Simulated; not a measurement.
## Conductance against length: (C≡C)1 chain with methyl sulfide ends, between Al (111) faces with adatoms, and longer members

How fast does the conductance fall as the molecule grows?

Program: an electronic-structure code. Level of theory: DFT PBE, plane waves, PAW; relaxation of a junction, electrodes held but for their tips, in the first sound run; inputs show where later runs differ. Results are calculated unless marked as measured.

## Step 1: Starting point

The cell holds 59 atoms: 47 Al, 2 S, 4 C and 6 H. Its edges and angles: a = 8.570 Å, b = 8.570 Å, c = 19.764 Å, α = 90.0°, β = 90.0°, γ = 60.0°. Electrodes: Al (111) 3x3 face with an adatom; the apex atoms were set 6.096 Å apart; the free molecule is CSC#CSC. Regions: lower lead, 28 atoms (28 Al); bridge, 12 atoms (2 S, 4 C and 6 H); upper lead, 19 atoms (19 Al). The structure is stacked along c, and the current runs across the ab planes.

## Step 2: Relaxation of the scattering region, 59 atoms, molecule oligoyne 1, methyl sulfide ends, units 1

The bridge and the electrodes' tips relax, while 45 atoms stay at the lead's spacing, so that the ends still repeat as a lead.

input.yaml reads:

```yaml
crystal:
  lattice:
    - [8.570134188, 0.0, 0.0]
    - [4.285067094, 7.4219539206, 0.0]
    - [0.0, 0.0, 19.7640377086]
  atoms:
    - { symbol: Al, position: [0.833333333, 0.833333333, 0.0] }
    - { symbol: Al, position: [0.833333333, 0.166666667, 0.0] }
    - { symbol: Al, position: [0.833333333, 0.5, 0.0] }
    - { symbol: Al, position: [0.166666667, 0.833333333, 0.0] }
    - { symbol: Al, position: [0.166666667, 0.166666667, 0.0] }
    - { symbol: Al, position: [0.166666667, 0.5, 0.0] }
    - { symbol: Al, position: [0.5, 0.833333333, 0.0] }
    - { symbol: Al, position: [0.5, 0.166666667, 0.0] }
    - { symbol: Al, position: [0.5, 0.5, 0.0] }
    - { symbol: Al, position: [0.944444444, 0.944444444, 0.118017134] }
    - { symbol: Al, position: [0.944444444, 0.277777778, 0.118017134] }
    - { symbol: Al, position: [0.944444444, 0.611111111, 0.118017134] }
    - { symbol: Al, position: [0.277777778, 0.944444444, 0.118017134] }
    - { symbol: Al, position: [0.277777778, 0.277777778, 0.118017134] }
    - { symbol: Al, position: [0.277777778, 0.611111111, 0.118017134] }
    - { symbol: Al, position: [0.611111111, 0.944444444, 0.118017134] }
    - { symbol: Al, position: [0.611111111, 0.277777778, 0.118017134] }
    - { symbol: Al, position: [0.611111111, 0.611111111, 0.118017134] }
    - { symbol: Al, position: [0.055555556, 0.055555556, 0.236034268] }
    - { symbol: Al, position: [0.055555556, 0.388888889, 0.236034268] }
    - { symbol: Al, position: [0.055555556, 0.722222222, 0.236034268] }
    - { symbol: Al, position: [0.388888889, 0.055555556, 0.236034268] }
    - { symbol: Al, position: [0.388888889, 0.388888889, 0.236034268] }
    - { symbol: Al, position: [0.388888889, 0.722222222, 0.236034268] }
    - { symbol: Al, position: [0.722222222, 0.055555556, 0.236034268] }
    - { symbol: Al, position: [0.722222222, 0.388888889, 0.236034268] }
    - { symbol: Al, position: [0.722222222, 0.722222222, 0.236034268] }
    - { symbol: Al, position: [0.5, 0.5, 0.345790203] }
    - { symbol: S, position: [0.296568528, 0.772354941, 0.387798148] }
    - { symbol: C, position: [0.086790316, 0.772355045, 0.397234155] }
    - { symbol: C, position: [0.346106818, 0.772354952, 0.470625058] }
    - { symbol: C, position: [0.381538084, 0.772354943, 0.52937494] }
    - { symbol: S, position: [0.431076478, 0.77235494, 0.612201836] }
    - { symbol: C, position: [0.640854567, 0.772355051, 0.602765787] }
    - { symbol: H, position: [0.032490193, 0.772355195, 0.347177863] }
    - { symbol: H, position: [0.108289808, 0.652157582, 0.424528615] }
    - { symbol: H, position: [0.988092555, 0.892552495, 0.424528658] }
    - { symbol: H, position: [0.739552444, 0.65215753, 0.575471369] }
    - { symbol: H, position: [0.695154467, 0.77235527, 0.65282207] }
    - { symbol: H, position: [0.619354932, 0.892552412, 0.575471243] }
    - { symbol: Al, position: [0.5, 0.5, 0.654209797] }
    - { symbol: Al, position: [0.277777778, 0.277777778, 0.763965732] }
    - { symbol: Al, position: [0.277777778, 0.611111111, 0.763965732] }
    - { symbol: Al, position: [0.277777778, 0.944444444, 0.763965732] }
    - { symbol: Al, position: [0.611111111, 0.277777778, 0.763965732] }
    - { symbol: Al, position: [0.611111111, 0.611111111, 0.763965732] }
    - { symbol: Al, position: [0.611111111, 0.944444444, 0.763965732] }
    - { symbol: Al, position: [0.944444444, 0.277777778, 0.763965732] }
    - { symbol: Al, position: [0.944444444, 0.611111111, 0.763965732] }
    - { symbol: Al, position: [0.944444444, 0.944444444, 0.763965732] }
    - { symbol: Al, position: [0.388888889, 0.388888889, 0.881982866] }
    - { symbol: Al, position: [0.388888889, 0.722222222, 0.881982866] }
    - { symbol: Al, position: [0.388888889, 0.055555556, 0.881982866] }
    - { symbol: Al, position: [0.722222222, 0.388888889, 0.881982866] }
    - { symbol: Al, position: [0.722222222, 0.722222222, 0.881982866] }
    - { symbol: Al, position: [0.722222222, 0.055555556, 0.881982866] }
    - { symbol: Al, position: [0.055555556, 0.388888889, 0.881982866] }
    - { symbol: Al, position: [0.055555556, 0.722222222, 0.881982866] }
    - { symbol: Al, position: [0.055555556, 0.055555556, 0.881982866] }
kpoints:
  mp_grid: { grid: [2, 2, 1] }
scf:
  occupations: { method: fermi_dirac, width: 0.1 }
hamiltonian:
  xc: pbe
relax:
  constraints:
    - { sites: [0, 1, 2, 3, 4, 5, 6, 7, 8, 9, 10, 11, 12, 13, 14, 15, 16, 17, 18, 19, 20, 21, 22, 23, 24, 25, 26, 41, 42, 43, 44, 45, 46, 47, 48, 49, 50, 51, 52, 53, 54, 55, 56, 57, 58] }
  f_tol: 0.05
  max_steps: 35
```

On the command line:

```
$ dft run input.yaml --threads 16 --pin off --max-ram 61440MiB --backend cuda --events-out ev --progress --plain --runs-dir out --max-vram 78GiB
```

Numbers of over 12 decimals in the logs are rounded to 6 here.

Output:

```text
Engine: dft, aarch64-unknown-linux-gnu
Pseudopotentials: kind: paw
Pseudopotential: Al, paw, valence charge 3, recommended cutoff 420 eV (normal), Al.paw
Pseudopotential: S, paw, valence charge 6, recommended cutoff 420 eV (normal), S.paw
Pseudopotential: C, paw, valence charge 4, recommended cutoff 420 eV (normal), C.paw
Pseudopotential: H, paw, valence charge 1, recommended cutoff 420 eV (normal), H.paw
Functional definition: PBE
  parameter kappa = 0.804
  parameter beta = 0.066725
  exchange = pbe_x(kappa = kappa, mu = beta*pi^2/3)
  correlation = pbe_c(beta = beta)
[...]
Crystal: 59 atoms, lattice volume = 1257.134 Å³
Basis set: ecut = 420 eV, 24613 PW (Γ), exchange–correlation on 120×120×270 points (8 copies of the dense FFT grid, shifted against one another)
Bands: 147, of which v1, the nominal top of the filled ones, is band 88 counted from 1 (87 counted from 0)
Symmetry: 1 space group operations
Space group: P1 (ITA 1), of the structure as read, at distance tolerance 1.1e-4 Å
k-points: 4
Non-local potential: Al, projectors of the file, l = 0: 2, l = 1: 2, l = 2: 1
Non-local potential: S, projectors of the file, l = 0: 2, l = 1: 2, l = 2: 2
Non-local potential: C, projectors of the file, l = 0: 2, l = 1: 2, l = 2: 1
Non-local potential: H, projectors of the file, l = 0: 2, l = 1: 1
PAW form: soft (Blöchl's): semilocal exchange-correlation on the pseudo side does not see the compensation charge
PAW one-centre angular grid: Al, 110 points (default); XC on 64 Gauss nodes
PAW one-centre angular grid: S, 110 points (default); XC on 64 Gauss nodes
PAW one-centre angular grid: C, 110 points (default); XC on 64 Gauss nodes
PAW one-centre angular grid: H, 110 points (default); XC on 64 Gauss nodes
Initial density: superposition of atomic densities (neutral atoms: chi_scale 0, normalization atom), corrected by the library's trained network
Initial wavefunctions: pseudopotential atomic-orbital guess
[...]
Functional: x = pbe(κ = 0.804, μ = 0.219515), c = pbe(β = 0.066725)
SCF iter   1: F=—  HF=-28156.146926 eV  |F-HF|=—  |Δ(HF+E_count)|=         —  Δρ=3.26e-3  dr2=6.62e-1  ethr=1.77e-3  ⟨swp⟩=8.2  Hψ=3702  notcnv=0  defer=35
preconditioner: auto → LDOS  [metal: Δε(μ)=0.044 eV  Ē_g=7.148 eV  σ=0.100 eV  W_gap=0.11  n_scr=174 (ndim 8)  ℏωp=13.6 eV  f_vac=0.170  D(μ)=21.37/eV (n_scr^D=124)  β→1.0]
SCF iter   2: F=—  HF=-28156.058301 eV  |F-HF|=—  |Δ(HF+E_count)|=   8.86e-2  Δρ=1.57e-3  dr2=7.02e-2  ethr=3.78e-4  ⟨swp⟩=3.0  Hψ=1153  notcnv=0  defer=66
[...]
SCF iter   6: F=-28156.047656 eV  HF=-28156.047683 eV  |F-HF|=2.75e-5  |Δ(HF+E_count)|=   7.38e-5  Δρ=4.25e-5  dr2=3.77e-5  ethr=3.57e-8  ⟨swp⟩=3.0  Hψ=2189  notcnv=0
SCF 1 converged in 6 iterations: F = -28156.047656 eV  dr2 = 3.77e-5
  greatest PAW one-centre occupation: 0.856 electrons in one spin orbital (limit 2), on the S atom at site 32 (counted from 0), in its partial waves of l = 0
relax step   1: F+E_penalty+E_count = -28156.04765592 eV  Δ(F+E_penalty+E_count) = +0.000e0 eV  max|allowed force component| = 2.206e0 eV/Å  Δτ_max = 0.0000 Å  (6 SCF iters, dr2 threshold 6.25e-5 eV, accepted)
[...]
preconditioner: auto → LDOS  [metal: Δε(μ)=0.063 eV  Ē_g=7.141 eV  σ=0.100 eV  W_gap=0.16  n_scr=174 (ndim 8)  ℏωp=13.6 eV  f_vac=0.163  D(μ)=21.34/eV (n_scr^D=124)  β→1.0]
[...]
SCF 2 converged in 6 iterations: F = -28156.570299 eV  dr2 = 1.97e-5
relax step   2: F+E_penalty+E_count = -28156.57029926 eV  Δ(F+E_penalty+E_count) = -5.226e-1 eV  max|allowed force component| = 9.709e-1 eV/Å  Δτ_max = 0.1939 Å  (6 SCF iters, dr2 threshold 1.00e-4 eV, accepted)
[...]
SCF 3 converged in 6 iterations: F = -28156.873794 eV  dr2 = 2.59e-5
  greatest PAW one-centre occupation: 0.857 electrons in one spin orbital (limit 2), on the S atom at site 32 (counted from 0), in its partial waves of l = 0
relax step   3: F+E_penalty+E_count = -28156.87379391 eV  Δ(F+E_penalty+E_count) = -3.035e-1 eV  max|allowed force component| = 4.147e-1 eV/Å  Δτ_max = 0.1927 Å  (6 SCF iters, dr2 threshold 5.89e-5 eV, accepted)
[...]
relax step   4: F+E_penalty+E_count = -28157.06064954 eV  Δ(F+E_penalty+E_count) = -1.869e-1 eV  max|allowed force component| = 3.606e-1 eV/Å  Δτ_max = 0.1945 Å  (7 SCF iters, dr2 threshold 3.14e-5 eV, accepted)
[...]
relax step   9: F+E_penalty+E_count = -28157.26030219 eV  Δ(F+E_penalty+E_count) = -3.527e-2 eV  max|allowed force component| = 5.023e-1 eV/Å  Δτ_max = 0.1954 Å  (7 SCF iters, dr2 threshold 4.40e-5 eV, accepted)
[...]
relax step  14: F+E_penalty+E_count = -28157.37101718 eV  Δ(F+E_penalty+E_count) = -1.067e-2 eV  max|allowed force component| = 7.917e-2 eV/Å  Δτ_max = 0.0360 Å  (7 SCF iters, dr2 threshold 8.92e-6 eV, accepted)
[...]
relax step  19: F+E_penalty+E_count = -28157.40896035 eV  Δ(F+E_penalty+E_count) = -1.104e-2 eV  max|allowed force component| = 2.452e-1 eV/Å  Δτ_max = 0.1935 Å  (7 SCF iters, dr2 threshold 2.69e-5 eV, accepted)
[...]
relax step  24: F+E_penalty+E_count = -28157.44437000 eV  Δ(F+E_penalty+E_count) = -9.606e-3 eV  max|allowed force component| = 7.243e-2 eV/Å  Δτ_max = 0.1959 Å  (8 SCF iters, dr2 threshold 4.45e-6 eV, accepted)
[...]
SCF 27 converged in 7 iterations: F = -28157.470490 eV  dr2 = 1.41e-5
[...]
relax step  29: F+E_penalty+E_count = -28157.47597373 eV  Δ(F+E_penalty+E_count) = -1.764e-3 eV  max|allowed force component| = 1.044e-1 eV/Å  Δτ_max = 0.0665 Å  (6 SCF iters, dr2 threshold 3.24e-6 eV, accepted)
[...]
SCF 32 converged in 9 iterations: F = -28157.477154 eV  dr2 = 2.31e-8
[...]
atom  58  Al    -0.00134595    -0.00394595    -0.16311185
  atom  59  Al     0.02749581     0.02060126    -0.08588496
  max |Σ_I F_I| component: 3.79e-5 eV/Å
--- Relaxed structure (32 steps of the walk, 32 accepted, 0 SCFs on fresh bases) ---
  F+E_penalty+E_count = -28157.47715430 eV   max|allowed force component| = 2.850e-2 eV/Å
  atoms:
    - { symbol: Al, position: [0.833333, 0.833333, 0.0] }
    - { symbol: Al, position: [0.833333, 0.166666667, 0.0] }
    - { symbol: Al, position: [0.833333, 0.5, 0.0] }
    - { symbol: Al, position: [0.166667, 0.833333, 0.0] }
    - { symbol: Al, position: [0.166666667, 0.166666667, 0.0] }
    - { symbol: Al, position: [0.166666667, 0.5, 0.0] }
    - { symbol: Al, position: [0.5, 0.833333, 0.0] }
    - { symbol: Al, position: [0.500000, 0.166666667, 0.0] }
    - { symbol: Al, position: [0.5, 0.5, 0.0] }
    - { symbol: Al, position: [0.944444, 0.944444, 0.118017] }
    - { symbol: Al, position: [0.944444, 0.277777778, 0.118017] }
    - { symbol: Al, position: [0.944444, 0.611111111, 0.118017] }
    - { symbol: Al, position: [0.277778, 0.944444, 0.118017] }
    - { symbol: Al, position: [0.277778, 0.277777778, 0.118017] }
    - { symbol: Al, position: [0.277778, 0.611111111, 0.118017] }
    - { symbol: Al, position: [0.611111111, 0.944444, 0.118017] }
    - { symbol: Al, position: [0.611111111, 0.277777778, 0.118017] }
    - { symbol: Al, position: [0.611111111, 0.611111111, 0.118017] }
    - { symbol: Al, position: [0.055556, 0.055556, 0.236034] }
    - { symbol: Al, position: [0.055556, 0.388889, 0.236034] }
    - { symbol: Al, position: [0.055556, 0.722222222, 0.236034] }
    - { symbol: Al, position: [0.388889, 0.055556, 0.236034] }
    - { symbol: Al, position: [0.388888889, 0.388889, 0.236034] }
    - { symbol: Al, position: [0.388888889, 0.722222222, 0.236034] }
    - { symbol: Al, position: [0.722222, 0.055556, 0.236034] }
    - { symbol: Al, position: [0.722222, 0.388889, 0.236034] }
    - { symbol: Al, position: [0.722222, 0.722222222, 0.236034] }
    - { symbol: Al, position: [0.500401, 0.499155, 0.347271] }
    - { symbol: S, position: [0.043910, 1.096466, 0.439969] }
    - { symbol: C, position: [-0.080029, 0.975700, 0.450677] }
    - { symbol: C, position: [0.228016, 0.975367, 0.485979] }
    - { symbol: C, position: [0.370188, 0.891974, 0.517810] }
    - { symbol: S, position: [0.542836, 0.797727, 0.571224] }
    - { symbol: C, position: [0.726203, 0.627595, 0.519679] }
    - { symbol: H, position: [-0.203301, 1.050788, 0.420536] }
    - { symbol: H, position: [-0.000162331, 0.838233, 0.431160] }
    - { symbol: H, position: [0.885706, 0.975734, 0.504044] }
    - { symbol: H, position: [0.688597, 0.532374, 0.498993] }
    - { symbol: H, position: [0.841609, 0.557369, 0.553952] }
    - { symbol: H, position: [0.758516, 0.693358, 0.478955] }
    - { symbol: Al, position: [0.489684, 0.504526, 0.650051] }
    - { symbol: Al, position: [0.277778, 0.277777778, 0.763966] }
    - { symbol: Al, position: [0.277778, 0.611111111, 0.763966] }
    - { symbol: Al, position: [0.277778, 0.944444, 0.763966] }
    - { symbol: Al, position: [0.611111111, 0.277777778, 0.763966] }
    - { symbol: Al, position: [0.611111111, 0.611111111, 0.763966] }
    - { symbol: Al, position: [0.611111111, 0.944444, 0.763966] }
    - { symbol: Al, position: [0.944444, 0.277777778, 0.763966] }
    - { symbol: Al, position: [0.944444, 0.611111111, 0.763966] }
    - { symbol: Al, position: [0.944444, 0.944444, 0.763966] }
    - { symbol: Al, position: [0.388888889, 0.388889, 0.881982866] }
    - { symbol: Al, position: [0.388888889, 0.722222222, 0.881982866] }
    - { symbol: Al, position: [0.388889, 0.055556, 0.881982866] }
    - { symbol: Al, position: [0.722222, 0.388889, 0.881982866] }
    - { symbol: Al, position: [0.722222, 0.722222222, 0.881982866] }
    - { symbol: Al, position: [0.722222, 0.055556, 0.881982866] }
    - { symbol: Al, position: [0.055556, 0.388889, 0.881982866] }
    - { symbol: Al, position: [0.055556, 0.722222222, 0.881982866] }
    - { symbol: Al, position: [0.055556, 0.055556, 0.881982866] }
```

Wall time 26 s (1 × NVIDIA GB200 with 16 threads of Arm Neoverse V2, shared host); peak memory 1.3 GiB.

This run has no spin polarisation although its electron count is odd.

Step by step (22 of 32):

| step | energy less that of the first step (eV) | largest force component (eV/Å) |
| --- | --- | --- |
| 1 | 0.0000 | 2.2056 |
| 2 | -0.5226 | 0.9709 |
| 4 | -1.0130 | 0.3606 |
| 5 | -1.0921 | 0.1094 |
| 7 | -1.1476 | 0.2593 |
| 8 | -1.1774 | 0.2724 |
| 10 | -1.2514 | 0.5109 |
| 11 | -1.2921 | 0.5389 |
| 13 | -1.3127 | 0.3501 |
| 14 | -1.3234 | 0.0792 |
| 16 | -1.3346 | 0.1478 |
| 17 | -1.3407 | 0.3185 |
| 19 | -1.3613 | 0.2452 |
| 20 | -1.3680 | 0.1843 |
| 22 | -1.3792 | 0.1141 |
| 23 | -1.3871 | 0.0872 |
| 25 | -1.4072 | 0.0722 |
| 26 | -1.4142 | 0.2419 |
| 28 | -1.4266 | 0.1383 |
| 29 | -1.4283 | 0.1044 |
| 31 | -1.4291 | 0.0453 |
| 32 | -1.4295 | 0.0285 |

The atoms that moved most (Å):

| atom | dx | dy | dz | length |
| --- | --- | --- | --- | --- |
| S29 | -0.776 | 2.406 | 1.031 | 2.730 |
| H35 | -0.828 | 2.067 | 1.450 | 2.657 |
| H39 | 0.334 | -1.596 | -1.954 | 2.545 |
| H40 | 0.339 | -1.478 | -1.908 | 2.437 |
| H38 | -0.950 | -0.889 | -1.512 | 1.994 |
| C34 | 0.111 | -1.074 | -1.642 | 1.966 |
| C30 | -0.558 | 1.509 | 1.056 | 1.925 |
| H37 | -0.521 | 0.617 | 1.572 | 1.767 |

Numbers from this step:

- energy at zero smearing: -28157.1211 eV

The largest force component on a free atom ends at 0.028 eV/Å, under the limit of 0.05. The apex atoms end 5.98 Å apart, and their nearest bridge atoms lie at 3.48 Å (Al–H) and 3.18 Å (Al–S).

[end of part 1 of 5]

[Logs are printed without paths, hosts, clocks, repeated set-up lines and the standing remarks that a program may print on its own settings, such as how far it seeks lower states.]

[Hosts, paths, dates, database ids (printed as entryN), source tags and the programs' standing remarks are cut or masked in the printed files.]
